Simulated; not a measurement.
**Quasiparticle gap of ZrS2 (1T monolayer)**

How far does one-shot GW move the LDA gap of ZrS2 (1T monolayer)?

Calculated with an electronic-structure code; LDA, then G0W0 on it, plane waves, PAW.

This is a report of a sequence of runs, with most program output left out.

In doubt: masses and optical values from hybrid runs of this build are listed as unsure (in some of the runs), which bears on the screening that GW takes from such a start.

### Step 1. The starting structure

The cell holds 3 atoms: 1 Zr and 2 S. Its edges and angles: a = 4.083 Å, b = 4.083 Å, c = 33.800 Å, α = 90.0°, β = 90.0°, γ = 120.0°. Vacuum lies along c.

The start is a generated structure, not a measured one. The default PAW set here is soft_2. Its files were made with PBE. The Coulomb interaction is cut off across the vacuum.

### Step 2. Relaxation

The structure is relaxed first.

This step: DFT, LDA, plane waves, PAW.

File input.yaml:

```yaml
crystal:
  lattice:
    - [4.0833875, 0.0, 0.0]
    - [-2.04169375, 3.5363173085, 0.0]
    - [0.0, 0.0, 33.8]
  atoms:
    - { symbol: Zr, position: [0.0, 0.0, 0.5] }
    - { symbol: S, position: [0.3333333333, 0.6666666667, 0.5490898114] }
    - { symbol: S, position: [0.6666666667, 0.3333333333, 0.4509101886] }
  periodic: [true, true, false]
kpoints:
  mp_grid: { grid: [6, 6, 1] }
hamiltonian:
  xc: lda
scf:
  occupations: { method: fermi_dirac, width: 0.02 }
relax:
  f_tol: 0.01
  max_steps: 100
  cell: {}
```

On the command line:

```
$ dft run input.yaml --threads 3 --pin off --max-ram 92160MiB --backend cuda --events-out ev --progress --plain --runs-dir out --devices 1 --max-vram 13GiB
```

Run time: 20 s. Hardware: 1 × NVIDIA H100 80GB HBM3 (shared by 6 runs) with 3 threads of AMD EPYC 7R13 (Zen 3), shared host; peak memory 1 GiB.

The steps of the relaxation:

| step | energy less that of the first step (eV) | largest force component (eV/Å) | volume (Å³) |
| --- | --- | --- | --- |
| 1 | 0.0000 | 2.9331 | 488.08 |
| 2 | -1.1791 | 1.7877 | 476.60 |
| 3 | -2.0230 | 0.1719 | 444.23 |
| 4 | -2.2933 | 0.5930 | 405.25 |
| 5 | -2.3679 | 0.2406 | 371.48 |
| 6 | -2.3847 | 0.0273 | 383.39 |
| 7 | -2.3851 | 0.0053 | 381.69 |
| 8* | -2.3840 | 0.0053 | 381.69 |

Relaxation steps marked * repeat the geometry before them on a plane-wave basis chosen anew for their cell, so energy and pressure can jump there.

The run keeps the 12 symmetry operations that it works with, so distortions that break them were not tested.

| cell as run | before | after | change |
| --- | --- | --- | --- |
| a (Å) | 4.083 | 3.611 | -11.6 % |
| b (Å) | 4.083 | 3.611 | -11.6 % |

The atoms that moved most (Å, along periodic axes as changes of fractional coordinates times the final cell, across vacuum about the mean position):

| atom | dx | dy | dz | length |
| --- | --- | --- | --- | --- |
| S3 | 0.000 | 0.000 | 0.222 | 0.222 |
| S2 | 0.000 | 0.000 | -0.222 | 0.222 |

Final coordinates:

```xyz
3
Lattice="3.6110 0.0000 0.0000 -1.8055 3.1272 0.0000 0.0000 0.0000 33.8000" Properties=species:S:1:pos:R:3
Zr    0.0000    0.0000   16.9000
S     0.0000    2.0848   18.3369
S     1.8055    1.0424   15.4631
```

The program's warnings for this run: band table not solved further.

### Step 3. Bands along the symmetry lines

Levels along a band path and on the mesh show where this functional puts the band edges.

The cell differs from the one that the last finished run ended in (c 33.800 → 28.900 Å).

File input.yaml:

```yaml
crystal:
  lattice:
    - [3.6110148621, 0.0, 0.0]
    - [-1.8055074311, 3.127230604, 0.0]
    - [0.0, 0.0, 28.9]
  atoms:
    - { symbol: Zr, position: [0.0, 0.0, 0.5] }
    - { symbol: S, position: [0.3333333333, 0.6666666667, 0.5497185751] }
    - { symbol: S, position: [0.6666666667, 0.3333333333, 0.4502814249] }
  periodic: [true, true, false]
kpoints:
  mp_grid: { grid: [6, 6, 1] }
  band_path:
    path:
      - [0, 0, 0]
      - [0.5, 0, 0]
      - [0.3333333333333, 0.3333333333333, 0]
      - [0, 0, 0]
    npoints: 10
hamiltonian:
  xc: lda
scf:
  occupations: { method: fermi_dirac, width: 0.02 }
  n_extra_bands: 5
output:
  eigenvalues: true
  forces: true
  stress: true
  write_density: true
  write_potential: true
  elf: true
  volumetric_format: npy
```

Run time: 11 s. Hardware: 1 × NVIDIA H100 80GB HBM3 (shared by 6 runs) with 3 threads; peak memory 0.95 GiB; 5.3 s of CPU time.

This step gave:

```yaml
filled_bands: 12
gap: 0.9785 eV
valence_top_at: Γ
conduction_bottom_at: M
least_direct_gap: 1.556 eV
cell_height: 28.90 Å
thickness_between_outer_atoms: 2.874 Å
ionisation_potential_top_face: 6.502 eV
electron_affinity_top_face: 5.524 eV
```

Over mesh and path the gap is 0.978 eV, from k = Γ to k = (0.500, 0.000, 0.000). The least direct gap found is 1.556 eV, at k = Γ. The program's warnings for this run: xc potential rough in thin density.

The electronic bands at the labelled points (eV, zero at the top of the highest nominally filled band):

| point | band 9 | band 10 | band 11 | band 12 | band 13 | band 14 | band 15 | band 16 |
| --- | --- | --- | --- | --- | --- | --- | --- | --- |
| Γ | -2.77 | -0.98 | 0.00 | 0.00 | 1.56 | 1.56 | 2.52 | 5.36 |
| halfway | -2.50 | -2.44 | -0.92 | -0.51 | 1.36 | 2.83 | 3.21 | 4.60 |
| M | -2.55 | -2.42 | -1.24 | -0.96 | 0.98 | 3.43 | 3.77 | 5.78 |
| halfway | -2.37 | -2.23 | -1.88 | -1.31 | 1.73 | 3.34 | 3.42 | 5.14 |
| K | -3.28 | -1.92 | -1.92 | -1.66 | 2.33 | 3.16 | 3.16 | 5.42 |
| halfway | -2.86 | -2.07 | -1.65 | -0.53 | 2.00 | 2.30 | 3.56 | 4.61 |
| Γ | -2.77 | -0.98 | 0.00 | 0.00 | 1.56 | 1.56 | 2.52 | 5.36 |

ELF in the ca plane at fractional y = 0.000, with atoms of Zr within 0.2 Å of it. It is the smooth field of the valence electrons, not physical close to the nuclei.

Ten even steps from '0' (0.00) to '9' (0.79), each cell a mean:
```
00000000000000000001028859710100000000000000
00000000000000000123324898323321000000000000
00000000000000001368863222368763100000000000
00000000000000013689996313799986310000000000
00000000000000014789997424899986310000000000
00000000000000012579985212589975200000000000
00000000000000001246642454246642000000000000
00000000000000000012116999512210000000000000
00000000000000000000028728820000000000000000
```
Columns run along c (16.0 Å, from fractional 0.20 to 0.75 of the cell), rows up along a (3.6 Å). Atoms in or near the plane, at fractional coordinates: Zr at (0.50, 0.00).

Valence density in the ca plane at fractional y = 0.000, with atoms of Zr within 0.2 Å of it. It is the smooth field of the valence electrons, not physical close to the nuclei.

Ten steps, logarithmic in the rise over the least value, from '0' (0.0 e/Å³) to '9' (3.9 e/Å³), each cell a mean:
```
00000000000000000012248999742110000000000000
00000000000000000112346888643211000000000000
00000000000000000123444554444321000000000000
00000000000000001234554333455431000000000000
00000000000000001234554333455432000000000000
00000000000000000134444444444431000000000000
00000000000000000123345676543321000000000000
00000000000000000012347999743210000000000000
00000000000000000011258999842110000000000000
```
Columns run along c (16.0 Å, from fractional 0.20 to 0.75 of the cell), rows up along a (3.6 Å). Atoms in or near the plane, at fractional coordinates: Zr at (0.50, 0.00).

### Step 4. One-shot GW

G0W0 replaces the xc potential by a self-energy built once from the orbitals of the start. Levels are corrected in the window of bands that the input names, at points of the mesh.

This step: G0W0 on LDA, plane waves, PAW.

input.yaml, the sections that differ from step 3:

```yaml
kpoints:
  mp_grid: { grid: [6, 6, 1] }
scf:
  occupations: { method: fixed }
  convergence: { dr2_threshold: 1.0e-10 }
gw:
  n_empty_bands: 854
  ecut_chi: 110.0
  qp_bands: [v2, c2]
  qp_kpoints: band_edges
  screening: { model: contour_deformation }
# crystal, hamiltonian: as in step 3
# output: removed
```

Run time: 43 s. Hardware: 1 × NVIDIA H100 80GB HBM3 (shared by 6 runs) with 3 threads; peak memory 2.7 GiB; 66 s of CPU time.

This step gave:

- bands summed: 866
- plane waves in the screening matrix: 823
- q-points in the mesh: 36
- G0W0 gap over the corrected points: 2.172 eV
- k of the valence top: 0, 0, 0
- k of the conduction bottom: 0, -0.5, 0
- starting gap on the mesh: 0.9784 eV
- Z at the valence top: 0.7033
- Z at the conduction bottom: 0.7106
- least direct G0W0 gap over the corrected points: 2.894 eV

Over 6 of 7 irreducible mesh points the G0W0 gap is 2.172 eV, from k = Γ to k = (0.000, -0.500, 0.000). The LDA gap of this run on the mesh is 0.978 eV. The two states that bound the G0W0 gap lie that far apart at the start, so the correction of the gap is 2.172 − 0.978 = +1.194 eV.

Labels follow the order of the start: v1 is the top filled band, c1 the lowest empty one; levels that stay degenerate share a row, the window can cut a multiplet, doubted levels are not marked in this list, bands outside the window were not corrected, and the list may be a part of the corrected levels. Levels before and after the correction, in eV, zero at the valence-band top of each column:

|  | conduction bottom | valence top |
| --- | --- | --- |
| Kohn-Sham | 0.98 | 0.00 |
| G0W0 | 2.17 | 0.00 |

|  | level | occupation | energy (eV) |
| --- | --- | --- | --- |
| Kohn-Sham | Γ v2-v1 | 2 | 0.000 |
| Kohn-Sham | Γ c1-c2 | 0 | 1.556 |
| Kohn-Sham | (0 -0.5 0) v2 | 2 | -1.239 |
| Kohn-Sham | (0 -0.5 0) v1 | 2 | -0.959 |
| Kohn-Sham | (0 -0.5 0) c1 | 0 | 0.978 |
| Kohn-Sham | (0 -0.5 0) c2 | 0 | 3.428 |
| G0W0 | Γ v2-v1 | 2 | 0.000 |
| G0W0 | Γ c1-c2 | 0 | 2.894 |
| G0W0 | (0 -0.5 0) v2 | 2 | -1.305 |
| G0W0 | (0 -0.5 0) v1 | 2 | -1.018 |
| G0W0 | (0 -0.5 0) c1 | 0 | 2.172 |
| G0W0 | (0 -0.5 0) c2 | 0 | 4.828 |

The parts of the quasiparticle energy for the two states that bound the G0W0 gap, in eV on the run's own scale (QP = start + Σx + Σc − Vxc, with Σc at the quasiparticle energy):

| edge | k | band | start | Σx | Σc | Vxc | Z | QP |
| --- | --- | --- | --- | --- | --- | --- | --- | --- |
| valence top | Γ | 11 | −6.502 | −18.149 | 1.521 | −16.153 | 0.703 | −6.977 |
| conduction bottom | (0.000, -0.500, 0.000) | 13 | −5.524 | −10.248 | −4.098 | −15.065 | 0.711 | −4.805 |

### Step 5. Spin-orbit coupling in LDA

This run has two-component orbitals with spin-orbit coupling.

This step: DFT, LDA with spin-orbit coupling, plane waves, PAW.

input.yaml, the sections that differ from step 4:

```yaml
kpoints:
  mp_grid: { grid: [9, 9, 1] }
  band_path:
    path:
      - [0, 0, 0]
      - [0.5, 0, 0]
      - [0.3333333333333, 0.3333333333333, 0]
      - [0, 0, 0]
    npoints: 10
scf:
  occupations: { method: fermi_dirac, width: 0.02 }
  n_extra_bands: 10
magnetization:
  noncollinear: true
  spin_orbit: true
output:
  eigenvalues: true
  forces: true
  stress: true
  write_density: true
  write_potential: true
  elf: true
  volumetric_format: npy
# crystal, hamiltonian: as in step 4
# gw: removed
```

Wall time 13 s (1 × NVIDIA H100 80GB HBM3 (shared by 6 runs) with 3 threads); peak memory 1.3 GiB.

This step gave:

| Quantity | Value |
| --- | --- |
| filled bands | 24 |
| gap | 0.9426 eV |
| valence top at | Γ |
| conduction bottom at | M |
| least direct gap | 1.519 eV |
| cell height | 28.90 Å |
| thickness between outer atoms | 2.874 Å |
| ionisation potential (top face) | 6.462 eV |
| electron affinity (top face) | 5.520 eV |

Over mesh and path the gap is 0.943 eV, from k = Γ to k = (0.500, 0.000, 0.000). The least direct gap found is 1.519 eV, at k = Γ. On the 9×9×1 mesh alone the same run gives 0.966 eV, so that mesh misses an edge of LDA+SOC: 0.966 − 0.943 = +0.023 eV. LDA+SOC against LDA: 0.943 − 0.978 = −0.035 eV. The runs also differ in mesh (6×6×1 and 9×9×1), so how much of this comes from spin-orbit coupling alone is not known. The program's warnings for this run: xc potential rough in thin density.

### Step 6. Side by side

Each gap is the least one over the points named; times are wall times on shared hosts, not benchmarks. A G0W0 time includes the run's own self-consistent start. Rows marked * are further runs, not shown as steps, whose inputs differ from the G0W0 step on the same start in the columns given; solver thresholds can differ too. Symmetry makes (0.500, 0.000, 0.000) and (0.000, -0.500, 0.000) one point.

| level | mesh | files, cutoff | bands summed, screening | points | gap (eV) | valence top | conduction bottom | least direct gap (eV) | time |
| --- | --- | --- | --- | --- | --- | --- | --- | --- | --- |
| LDA | 6×6×1 | soft_2 PAW, 420 eV | - | mesh and path | 0.978 | Γ | (0.500, 0.000, 0.000) | 1.556 | 11 s |
| LDA+SOC | 9×9×1 | soft_2 PAW, 420 eV | - | mesh and path | 0.943 | Γ | (0.500, 0.000, 0.000) | 1.519 | 13 s |
| G0W0@LDA* | 6×6×1 | soft_2 PAW, 420 eV | 152, 33 eV | 6 of 7 irreducible mesh points | 2.025 | Γ | (0.000, -0.500, 0.000) | 2.774 | 11 s |
| G0W0@LDA* | 6×6×1 | soft_2 PAW, 420 eV | 409, 66 eV | 6 of 7 irreducible mesh points | 2.079 | Γ | (0.000, -0.500, 0.000) | 2.808 | 21 s |
| G0W0@LDA | 6×6×1 | soft_2 PAW, 420 eV | 866, 110 eV | 6 of 7 irreducible mesh points | 2.172 | Γ | (0.000, -0.500, 0.000) | 2.894 | 43 s |
| G0W0@LDA* | 6×6×1 | soft_2 PAW, 420 eV | 1582, 165 eV | 6 of 7 irreducible mesh points | 2.226 | Γ | (0.000, -0.500, 0.000) | 2.949 | 1.8 min |
| G0W0@LDA* | 12×12×1 | soft_2 PAW, 420 eV | 409, 66 eV | 14 of 19 irreducible mesh points | 2.182 | Γ | (0.000, -0.500, 0.000) | 2.906 | 69 s |
| G0W0@LDA* | 3×3×1 | soft_2 PAW, 420 eV | 409, 66 eV | 2 of 3 irreducible mesh points | 1.848 | Γ | (0.000, 0.333, 0.000) | 2.401 | 13 s |

### Step 7. Summary of results

```
LDA gap over mesh and path                       : 0.978 eV, from k = Γ to k = (0.500, 0.000, 0.000)
G0W0@LDA gap over 6 of 7 irreducible mesh points : 2.172 eV, from k = Γ to k = (0.000, -0.500, 0.000)
LDA+SOC gap over mesh and path                   : 0.943 eV
GW settings                                      : 6×6×1 mesh, 854 empty bands, screening to 110 eV
known limits                                     : finite bands, screening cutoff and k mesh; no spin-orbit coupling in G0W0; screening cutoff under 40 eV in some runs; crude mesh
```

In words: Over 6 of 7 irreducible mesh points the G0W0 gap is 2.172 eV, from k = Γ to k = (0.000, -0.500, 0.000). The LDA gap of this run on the mesh is 0.978 eV. The two states that bound the G0W0 gap lie that far apart at the start, so the correction of the gap is 2.172 − 0.978 = +1.194 eV. The valence state moves by −6.977 − (−6.502) = −0.475 eV and the conduction state by −4.805 − (−5.524) = +0.719 eV, on the run's own scale; with 152 bands the edge states move by +0.083 and +1.130 eV, so the split between the edges depends on the bands and cutoff. Both edges that LDA shows over mesh and path lie at k points where levels were corrected. Levels at other points were not corrected, so a lower G0W0 gap elsewhere in the zone is not ruled out. From 152 bands and 33 eV to 1582 bands and 165 eV the gap moves by 2.226 − 2.025 = +0.201 eV (rung by rung 2.025, 2.079, 2.172, 2.226 eV); bands and screening cutoff rise together, so their parts are not told apart. A line in one over the bands through the two highest rungs gives 2.226 + (2.226 − 2.172) × 866 / (1582 − 866) = 2.291 eV, and through the pair below 2.172 + (2.172 − 2.079) × 409 / (866 − 409) = 2.255 eV. The two differ by 0.036 eV, not under the 0.030 eV asked, so the law does not hold well over these rungs and the limit is not known. With the 12×12×1 mesh in place of the 6×6×1 mesh and all else as in the G0W0@LDA row with 409 bands, the gap differs by 2.182 − 2.079 = +0.103 eV, and that of the start by 0.987 − 0.978 = +0.009 eV. With the 3×3×1 mesh in place of the 6×6×1 mesh and all else as in the G0W0@LDA row with 409 bands, the gap differs by 1.848 − 2.079 = −0.231 eV, and that of the start by 1.088 − 0.978 = +0.110 eV; an edge lies at another k point, so this need not be the shift of one pair of states. G0W0 on other starts in this series, not shown as steps and not all at these settings: 2.662 eV on HSE06 (6×6×1, soft_2 PAW, 409 bands, 66 eV). LDA+SOC against LDA: 0.943 − 0.978 = −0.035 eV. The runs also differ in mesh (6×6×1 and 9×9×1), so how much of this comes from spin-orbit coupling alone is not known. What spin-orbit coupling does to the G0W0 levels was not computed, so no sum with the G0W0 gap is formed. For the further run with 409 bands on the 12×12×1 mesh, the program warns: eigensolver not converged. For the further run with 409 bands on the 3×3×1 mesh, the program warns: eigensolver not converged. The G0W0 runs are scalar-relativistic. G0W0 is shown with one set of atomic data (soft_2 PAW), so the error from the files is not known here. A screening cutoff under 40 eV is crude: G0W0@LDA with 152 bands at 33 eV. The 3×3×1 mesh is crude for this cell: the images of its supercell lie only 11 Å apart.

[Paths, hosts, dates, memory and timing lines, banners, echoed tables and standing remarks are left out of the program output.]

[Logs are printed without paths, hosts, clocks, repeated set-up lines and the standing remarks that a program may print on its own settings, such as how far it seeks lower states.]

[Runs of the session that timed out or met a known fault of the program may be left out.]

[Cells called generated may have been cut or substituted from an entry of the Crystallography Open Database or the Materials Project.]

[Hosts, paths, dates, database ids (printed as entryN), source tags and the programs' standing remarks are cut or masked in the printed files.]
